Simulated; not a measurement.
# RuIBr (1T monolayer (Janus)): the gap up the ladder of methods

Which level of theory is worth its cost for the gap of RuIBr (1T monolayer (Janus))?

Program: an electronic-structure code. Level of theory: density functionals, hybrids and G0W0, plane waves, PAW. Results are calculated unless marked as measured.

### 1. Set-up

The cell holds 3 atoms: 1 Ru, 1 Br and 1 I. Cell: a = 3.905 Å, b = 3.905 Å, c = 28.700 Å, α = 90.0°, β = 90.0°, γ = 120.0°. Vacuum lies along c.

Structure file:

```cif
data_structure
_symmetry_space_group_name_H-M 'P 1'
_symmetry_Int_Tables_number 1
_cell_length_a 3.9048
_cell_length_b 3.9048
_cell_length_c 28.7000
_cell_angle_alpha 90.000
_cell_angle_beta 90.000
_cell_angle_gamma 120.000
_cell_volume 378.98
loop_
_atom_site_label
_atom_site_type_symbol
_atom_site_fract_x
_atom_site_fract_y
_atom_site_fract_z
_atom_site_occupancy
Ru1 Ru 0.00000 0.00000 0.49917 1
Br2 Br 0.33333 0.66667 0.54748 1
I3 I 0.66667 0.33333 0.45252 1
```

The structure was relaxed with PBE. The runs that relaxed it are not among those shown. Spin-orbit coupling is left out unless a step names it. The default PAW set here is soft_2. Its files were made with PBE. The Coulomb interaction is cut off across the vacuum.

### 2. PBE on the 6×6×1 mesh

Levels along a band path, at the cheap level, show where the edges lie and whether the meshes to come will hold them.

This step: DFT, PBE, plane waves, PAW.

Input file input.yaml:

```yaml
crystal:
  lattice:
    - [3.9048318682, 0.0, 0.0]
    - [-1.9524159341, 3.3816835953, 0.0]
    - [0.0, 0.0, 28.7]
  atoms:
    - { symbol: Ru, position: [0.0, 0.0, 0.4991747344] }
    - { symbol: Br, position: [0.3333333333, 0.6666666667, 0.547480583] }
    - { symbol: I, position: [0.6666666667, 0.3333333333, 0.452519417] }
  periodic: [true, true, false]
kpoints:
  mp_grid: { grid: [6, 6, 1] }
  band_path:
    path:
      - [0, 0, 0]
      - [0.5, 0, 0]
      - [0.3333333333333, 0.3333333333333, 0]
      - [0, 0, 0]
    npoints: 10
hamiltonian:
  xc: pbe
scf:
  occupations: { method: fermi_dirac, width: 0.02 }
  n_extra_bands: 5
output:
  eigenvalues: true
  write_density: true
  write_potential: true
  elf: true
  volumetric_format: npy
```

Started as:

```console
dft run input.yaml --threads 8 --pin off --max-ram 13824MiB --backend cpu --events-out ev --progress --plain --runs-dir out
```

Numbers of over 12 decimals in the logs are rounded to 6 here.

Log:

```text
scf.n_extra_bands = 5 over 20 filled bands (N_el = 40.0): the run solves 25 bands
Engine: dft, aarch64-unknown-linux-gnu
Pseudopotentials: kind: paw
Pseudopotential: Ru, paw, valence charge 16, recommended cutoff 420 eV (normal), Ru.paw
Pseudopotential: Br, paw, valence charge 7, recommended cutoff 420 eV (normal), Br.paw
Pseudopotential: I, paw, valence charge 17, recommended cutoff 420 eV (normal), I.paw
Functional definition: PBE
  parameter kappa = 0.804
  parameter beta = 0.066725
  exchange = pbe_x(kappa = kappa, mu = beta*pi^2/3)
  correlation = pbe_c(beta = beta)
Crystal: 3 atoms, lattice volume = 378.981 Å³
Basis set: ecut = 420 eV, 7487 PW (Γ)
Bands: 25, of which v1, the nominal top of the filled ones, is band 20 counted from 1 (19 counted from 0)
Symmetry: 6 space group operations
Space group: P3m1 (ITA 156), of the structure as read, at distance tolerance 7.2e-5 Å
k-points: 7 of 36 (time reversal used)
Non-local potential: Ru, projectors of the file, l = 0: 3, l = 1: 2, l = 2: 2, l = 3: 1
Non-local potential: Br, projectors of the file, l = 0: 2, l = 1: 2, l = 2: 2
Non-local potential: I, projectors of the file, l = 0: 2, l = 1: 2, l = 2: 2, l = 3: 2
PAW form: soft (Blöchl's): semilocal exchange-correlation on the pseudo side does not see the compensation charge
PAW one-centre angular grid: Ru, 590 points (default); XC on 64 Gauss nodes
PAW one-centre angular grid: Br, 110 points (default); XC on 64 Gauss nodes
PAW one-centre angular grid: I, 590 points (default); XC on 64 Gauss nodes
Initial density: superposition of atomic densities (neutral atoms: chi_scale 0, normalization atom), corrected by the library's trained network
Initial wavefunctions: pseudopotential atomic-orbital guess
Functional: x = pbe(κ = 0.804, μ = 0.219515), c = pbe(β = 0.066725)
SCF iter   1: F=—  HF=-16174.848214 eV  |F-HF|=—  |Δ(HF+E_count)|=         —  Δρ=1.74e-3  dr2=1.14e-2  ethr=1.77e-3  ⟨swp⟩=16.4  Hψ=1497  notcnv=0
preconditioner: auto → Resta (q_TF=auto, 1.876 Å⁻¹)  ε∞=2.0  [insulator: Δε(μ)=1.241 eV  Ē_g=8.828 eV  σ=0.020 eV  W_gap=1.00  n_scr=34 (ndim 8)  ℏωp=8.9 eV  f_vac=0.772  D(μ)=0.00/eV (n_scr^D=0)  ε∞_Penn≈2.0  vacuum switching on, ρ_ref=5.7e-3 e/Å³]
SCF iter   2: F=—  HF=-16174.849915 eV  |F-HF|=—  |Δ(HF+E_count)|=   1.70e-3  Δρ=1.02e-3  dr2=7.37e-3  ethr=2.86e-5  ⟨swp⟩=4.9  Hψ=533  notcnv=0  defer=7
SCF iter   3: F=—  HF=-16174.849125 eV  |F-HF|=—  |Δ(HF+E_count)|=   7.90e-4  Δρ=4.56e-4  dr2=6.41e-4  ethr=1.84e-5  ⟨swp⟩=2.9  Hψ=265  notcnv=0  defer=7
SCF iter   4: F=—  HF=-16174.849609 eV  |F-HF|=—  |Δ(HF+E_count)|=   4.84e-4  Δρ=1.67e-4  dr2=1.91e-4  ethr=1.60e-6  ⟨swp⟩=3.3  Hψ=319  notcnv=0  defer=7
SCF iter   5: F=—  HF=-16174.849698 eV  |F-HF|=—  |Δ(HF+E_count)|=   8.92e-5  Δρ=8.64e-5  dr2=4.07e-5  ethr=4.78e-7  ⟨swp⟩=3.0  Hψ=310  notcnv=0  defer=7
SCF iter   6: F=—  HF=-16174.849845 eV  |F-HF|=—  |Δ(HF+E_count)|=   1.47e-4  Δρ=3.19e-5  dr2=2.98e-6  ethr=1.02e-7  ⟨swp⟩=3.1  Hψ=347  notcnv=0  defer=7
SCF iter   7: F=—  HF=-16174.849855 eV  |F-HF|=—  |Δ(HF+E_count)|=   9.54e-6  Δρ=9.82e-6  dr2=4.18e-7  ethr=7.44e-9  ⟨swp⟩=3.3  Hψ=315  notcnv=0  defer=7
SCF iter   8: F=-16174.849856 eV  HF=-16174.849856 eV  |F-HF|=2.17e-8  |Δ(HF+E_count)|=   1.03e-6  Δρ=1.71e-6  dr2=1.15e-8  ethr=2.50e-10  ⟨swp⟩=15.1  Hψ=696  notcnv=0
SCF 1 converged in 8 iterations: F = -16174.849856 eV  dr2 = 1.15e-8
[...]
NSCF: frozen V_eff on 31 k-points
WARN: The output density's exchange-correlation potential varies sharply where the density is thin. Do not read a vacuum level from v_tot or v_xc, or from such a field of the output density. On a cell that repeats whose density bears no net charge and no dipole along the vacuum's axis use v_es (v_loc + v_h of the components); under efield.dipole_correction with no amplitude use v_es + v_field, which holds any externa [...]
SCF converged after 8 iterations
Free energy (F): -16174.849856 eV
Harris-Foulkes:  -16174.849856 eV  (|F-HF|=2.17e-8)
Internal energy: -16174.849856 eV  (E = F + TS)
E sigma→0 (E₀):  -16174.849856 eV
Fermi energy:    -4.145937 eV
--- Per-component energies (eV) ---
  E_band       = -1154.551312
  E_kinetic    = 838.728545
  E_local      = -68521.259446  (includes V_loc(G=0)·N_el)
  E_nonlocal   = 326.665181
  E_hartree    = 33661.922895
  E_xc         = -581.562228
  E_vxc        = -469.459337  (∫ρ·V_xc dr)
  E_paw        = -10526.058536  (= ΣΔE_a)
  E_vpaw       = -653.070166  (= ΣTr[D̂ρ^β])
  E_aug_tail   = -0.000180  (compensation charges beyond the density's cutoff)
  E_ewald      = 28626.713913
  E_smearing   = -0.000000  (= −TS)
  E_closure    = 0.000000  (closes the sum)
  Σ components = -16174.849856   (vs F -16174.849856, Δ=0.00e0)
--- Band table (eV; the first three rows and the last of 7) ---
  k-point 0: bands = [... 16 lower, -6.7586, -5.8625, -5.8625, -4.9676, -2.6725, -2.6725, -1.3232 (-1.3236°), -0.4472, ... 1 higher]
  k-point 1: bands = [... 16 lower, -6.8797, -5.6717, -5.3487, -4.7819, -3.4731, -2.9134, -0.7533 (-0.7546°), 0.0470, ... 1 higher]
  k-point 2: bands = [... 16 lower, -7.3021, -5.7085, -5.1770, -4.8981, -3.3956, -2.9728, -0.3141 (-0.3142°), 0.5729, ... 1 higher]
  k-point 6: bands = [... 16 lower, -8.2748, -5.5537, -5.0036, -4.9598, -3.5270, -3.2158, 0.9055, 1.4495, ... 1 higher]
  ° read free of the cell's end (the report's vacuum.weakly_bound_levels)
```

The job ended after 3.8 s (8 threads of Arm Neoverse V1, shared host; peak memory 0.81 GiB).

Numbers from this step:

- filled bands: 20
- gap: 1.147 eV
- valence top at: k = (0.200, 0.000, 0.000)
- conduction bottom at: k = (0.250, 0.000, 0.000)
- least direct gap: 1.165 eV
- cell height: 28.70 Å
- thickness between outer atoms: 2.725 Å
- ionisation potential (top face): 5.182 eV
- electron affinity (top face): 4.034 eV

The gap is indirect, with the least direct gap 0.018 eV higher.

### 3. PBE+SOC on the 6×6×1 mesh

Spin-orbit coupling can split or shift the edges; a non-collinear run measures by how much.

This step: DFT, PBE with spin-orbit coupling, plane waves, PAW.

input.yaml, as its differences from that of step 2:

```diff
@@ -23,8 +23,7 @@
   occupations: { method: fermi_dirac, width: 0.02 }
-  n_extra_bands: 5
+  n_extra_bands: 10
+magnetization:
+  noncollinear: true
+  spin_orbit: true
 output:
   eigenvalues: true
-  write_density: true
-  write_potential: true
-  elf: true
-  volumetric_format: npy
```

Log:

```text
[...]
non-collinear run that drives no moment, with spin-orbit: no starting moment large enough to seed its density (crystal.atoms[].spin), no starting occupations that ask for one, no magnetisation constraint and no magnetic field, so the semilocal B_xc is pinned to zero
Crystal: 3 atoms, lattice volume = 378.981 Å³
Basis set: ecut = 420 eV, 7487 PW (Γ)
Bands: 50, of which v1, the nominal top of the filled ones, is band 40 counted from 1 (39 counted from 0)
Symmetry: 6 space group operations + 6 with time reversal
[...]
k-points: 7 of 36 (time reversal used)
Projection manifold: j_resolved (fully-relativistic pseudo-atomic orbitals)
[...]
SCF iter   1: F=—  HF=-16180.067797 eV  |F-HF|=—  |Δ(HF+E_count)|=         —  Δρ=2.74e-2  dr2=1.29e0  dr2_m=0.00e0 (ungated)  ethr=3.10e-3  |M|=0.00e0 ∫|m|=0.00e0 μB  |m|>n=0.0e0 m-floor=0.0e0 τ_xc=0.0e0  β_m=0.30  ⟨swp⟩=22.7  Hψ=2953  notcnv=0
[...]
Magnetization: |M| = 0.0000 μB,  M = (+0.0000, +0.0000, +0.0000) μB
Absolute magnetization: 0.0000 μB (∫|m|)
  site 0: m = (+0.0000, +0.0000, +0.0000) μB, |m| = 0.0000 μB  (R = 1.08 Å)
  site 1: m = (+0.0000, +0.0000, +0.0000) μB, |m| = 0.0000 μB  (R = 1.09 Å)
  site 2: m = (+0.0000, +0.0000, +0.0000) μB, |m| = 0.0000 μB  (R = 1.08 Å)
Free energy (F): -16179.813820 eV
[...]
Internal energy: -16179.813820 eV  (E = F + TS)
E sigma→0 (E₀):  -16179.813820 eV
Fermi energy:    -4.126029 eV
[...]
--- Band table (eV; the first three rows and the last of 7) ---
  k-point 0: bands = [... 36 lower, -5.8533, -5.8533, -4.9470, -4.9470, -2.7925, -2.7925, -2.5412, -2.5412, ... 6 higher]
  k-point 1: bands = [... 36 lower, -5.3551, -5.3449, -4.7743, -4.7347, -3.4746, -3.4631, -2.9146, -2.8923, ... 6 higher]
  k-point 2: bands = [... 36 lower, -5.1981, -5.1980, -4.8777, -4.8447, -3.3933, -3.3903, -2.9703, -2.9527, ... 6 higher]
  k-point 6: bands = [... 36 lower, -5.1069, -5.0009, -4.8961, -4.8851, -3.5292, -3.5084, -3.2380, -3.1812, ... 6 higher]
  ° read free of the cell's end (the report's vacuum.weakly_bound_levels)
[key lines of the parts left out:]
SCF converged after 10 iterations
```

Run time: 21 s. Hardware: 8 threads; peak memory 2.1 GiB; 2.7 min of CPU time.

Numbers from this step:

| Item | Value |
| --- | --- |
| filled bands | 40 |
| gap | 1.105 eV |
| valence top at | k = (0.200, 0.000, 0.000) |
| conduction bottom at | k = (0.250, 0.000, 0.000) |
| least direct gap | 1.120 eV |
| cell height | 28.70 Å |
| thickness between outer atoms | 2.725 Å |
| ionisation potential (top face) | 5.139 eV |
| electron affinity (top face) | 4.034 eV |

The gap stands −0.04 eV against PBE.

### 4. r2SCAN on the 6×6×1 mesh

The meta-GGA depends on the orbitals through the kinetic-energy density, which usually opens the gap somewhat.

This step: DFT, r2SCAN, plane waves, PAW.

Input file input.yaml:

```yaml
crystal:
  lattice:
    - [3.9048318682, 0.0, 0.0]
    - [-1.9524159341, 3.3816835953, 0.0]
    - [0.0, 0.0, 28.7]
  atoms:
    - { symbol: Ru, position: [0.0, 0.0, 0.4991747344] }
    - { symbol: Br, position: [0.3333333333, 0.6666666667, 0.547480583] }
    - { symbol: I, position: [0.6666666667, 0.3333333333, 0.452519417] }
  periodic: [true, true, false]
kpoints:
  mp_grid: { grid: [6, 6, 1] }
  band_path:
    path:
      - [0.0, 0.0, 0.0]
      - [0.5, 0.0, 0.0]
      - [0.3333333333, 0.3333333333, 0.0]
      - [0.2, 0.0, 0.0]
      - [0.25, 0.0, 0.0]
    npoints: 1
hamiltonian:
  xc: r2scan
scf:
  occupations: { method: fixed }
  n_extra_bands: 5
output:
  eigenvalues: true
  write_density: true
  write_potential: true
  elf: true
  volumetric_format: npy
```

Log:

```text
[...]
Crystal: 3 atoms, lattice volume = 378.981 Å³
Basis set: ecut = 500 eV, 9615 PW (Γ), exchange–correlation on 120×120×864 points (64 copies of the dense FFT grid, shifted against one another)
Bands: 25, of which v1, the nominal top of the filled ones, is band 20 counted from 1 (19 counted from 0)
Symmetry: 6 space group operations
[...]
k-points: 7 of 36 (time reversal used)
[...]
k-point 1: bands = [... 16 lower, -7.2301, -6.0144, -5.7254, -5.1380, -3.4449, -2.9128, -0.3244 (-0.3324°), 0.4166, ... 1 higher]
  k-point 2: bands = [... 16 lower, -7.6616, -6.0299, -5.5778, -5.2830, -3.3551, -2.9640, -0.0176 (-0.0176°), 0.9268, ... 1 higher]
  k-point 6: bands = [... 16 lower, -8.6226, -5.9586, -5.3866, -5.3540, -3.5098, -3.1616, 1.1545, 1.8087, ... 1 higher]
  ° read free of the cell's end (the report's vacuum.weakly_bound_levels)
[key lines of the parts left out:]
SCF converged after 9 iterations
Free energy (F): -16212.031338 eV
Fermi energy:    -5.138043 eV
```

Run time: 4.8 s. Hardware: 8 threads; peak memory 1.4 GiB.

Numbers from this step:

| Item | Value |
| --- | --- |
| gap | 1.548 eV |
| valence top at | k = (0.200, 0.000, 0.000) |
| conduction bottom at | k = (0.250, 0.000, 0.000) |
| least direct gap | 1.573 eV |
| ionisation potential (top face) | 5.555 eV |
| electron affinity (top face) | 4.008 eV |

The gap stands +0.40 eV against PBE.

### 5. HSE06 on the 3×3×1 mesh

The screened hybrid is the usual rung above semilocal functionals: a quarter of exact exchange, cut off beyond a few ångström.

This step: DFT, HSE06, plane waves, PAW.

input.yaml, as its differences from that of step 4:

```diff
@@ -11,3 +11,3 @@
 kpoints:
-  mp_grid: { grid: [6, 6, 1] }
+  mp_grid: { grid: [3, 3, 1] }
   band_path:
@@ -21,3 +21,3 @@
 hamiltonian:
-  xc: r2scan
+  xc: hse06
 scf:
@@ -25,2 +25,3 @@
   n_extra_bands: 5
+  convergence: { dr2_threshold: 1.0e-10 }
 output:
```

Log:

```text
[...]
exact exchange: scf.exx.singularity resolves to wigner_seitz, which cuts the screened interaction at the faces of the exchange supercell's Wigner-Seitz cell, so that each pair interacts once, at the shortest of its separations (the periodic images that this leaves out come, for a point-like exchange hole, to about 0.001 eV on a filled level). The cut falls within the interaction's reach, and what an exchange supercel [...]
[...]
Internal energy: -16183.852361 eV  (E = F + TS)
E sigma→0 (E₀):  -16183.852361 eV
Fermi energy:    -6.069123 eV
[...]
--- Band table (eV) ---
  k-point 0: bands = [... 16 lower, -7.4602, -7.0094, -7.0094, -6.0691, -2.2356, -2.2356, -1.0642, -0.2666, ... 1 higher]
  k-point 1: bands = [... 16 lower, -8.0797, -6.7646, -6.3857, -6.0734, -2.9049, -2.4668, -0.0098, 0.8231, ... 1 higher]
  k-point 2: bands = [... 16 lower, -9.0474, -6.8733, -6.1726, -6.1572, -3.0505, -2.6342, 1.3257, 1.8284, ... 1 higher]
  the weakly bound empty levels are not read free of the cell's end (exact_exchange)
[key lines of the parts left out:]
Free energy (F): -16183.852361 eV
```

Elapsed: 33 s, on 8 threads; peak memory 1.2 GiB.

This step gave:

- gap: 2.677 eV
- valence top at: k = (0.200, 0.000, 0.000)
- conduction bottom at: k = (0.250, 0.000, 0.000)
- least direct gap: 2.687 eV
- ionisation potential (top face): 6.243 eV
- electron affinity (top face): 3.567 eV

The gap stands +1.53 eV against PBE.

### 6. PBE0 on the 3×3×1 mesh

PBE0 keeps its quarter of exact exchange at all distances, which suits crystals with ε∞ near 4 best.

This step: DFT, PBE0, plane waves, PAW.

input.yaml, as its differences from that of step 5:

```diff
@@ -21,3 +21,3 @@
 hamiltonian:
-  xc: hse06
+  xc: pbe0
 scf:
@@ -25,3 +25,2 @@
   n_extra_bands: 5
-  convergence: { dr2_threshold: 1.0e-10 }
 output:
```

Log:

```text
[...]
Crystal: 3 atoms, lattice volume = 378.981 Å³
Basis set: ecut = 420 eV, 7487 PW (Γ)
Bands: 25, of which v1, the nominal top of the filled ones, is band 20 counted from 1 (19 counted from 0)
Symmetry: 6 space group operations
[...]
k-points: 3 of 9 (time reversal used)
[...]
SCF iter   1: F=—  HF=-16174.870122 eV  |F-HF|=—  |Δ(HF+E_count)|=         —  Δρ=2.10e-3  dr2=9.51e-3  ethr=1.77e-3  ⟨swp⟩=16.0  Hψ=412  notcnv=0
[...]
Internal energy: -16182.397404 eV  (E = F + TS)
E sigma→0 (E₀):  -16182.397404 eV
Fermi energy:    -6.475862 eV
[...]
--- Band table (eV) ---
  k-point 0: bands = [... 16 lower, -7.8326, -7.4187, -7.4187, -6.4759, -1.8721, -1.8721, -0.7911, -0.0655, ... 1 higher]
  k-point 1: bands = [... 16 lower, -8.4619, -7.1726, -6.7950, -6.4810, -2.5368, -2.0959, 0.3207, 1.0658, ... 1 higher]
  k-point 2: bands = [... 16 lower, -9.4474, -7.2942, -6.5814, -6.5669, -2.6810, -2.2567, 1.6897, 2.1833, ... 1 higher]
  the weakly bound empty levels are not read free of the cell's end (exact_exchange)
[key lines of the parts left out:]
Free energy (F): -16182.397404 eV
```

Elapsed: 34 s, on 8 threads; peak memory 1.2 GiB; 3.6 min of CPU time.

Numbers from this step:

```
gap                             : 3.388 eV
valence top at                  : k = (0.200, 0.000, 0.000)
conduction bottom at            : k = (0.200, 0.000, 0.000)
least direct gap                : 3.388 eV
ionisation potential (top face) : 6.627 eV
electron affinity (top face)    : 3.239 eV
```

The gap stands +2.24 eV against PBE.

(Part 1 of 2 ends here.)

[Paths, hosts, dates, memory and timing lines, banners, echoed tables and standing remarks are left out of the program output.]

[Logs are printed without paths, hosts, clocks, repeated set-up lines and the standing remarks that a program may print on its own settings, such as how far it seeks lower states.]

[Runs of the session that timed out or met a known fault of the program may be left out.]

[Cells called generated may have been cut or substituted from an entry of the Crystallography Open Database or the Materials Project.]

[Hosts, paths, dates, database ids (printed as entryN), source tags and the programs' standing remarks are cut or masked in the printed files.]
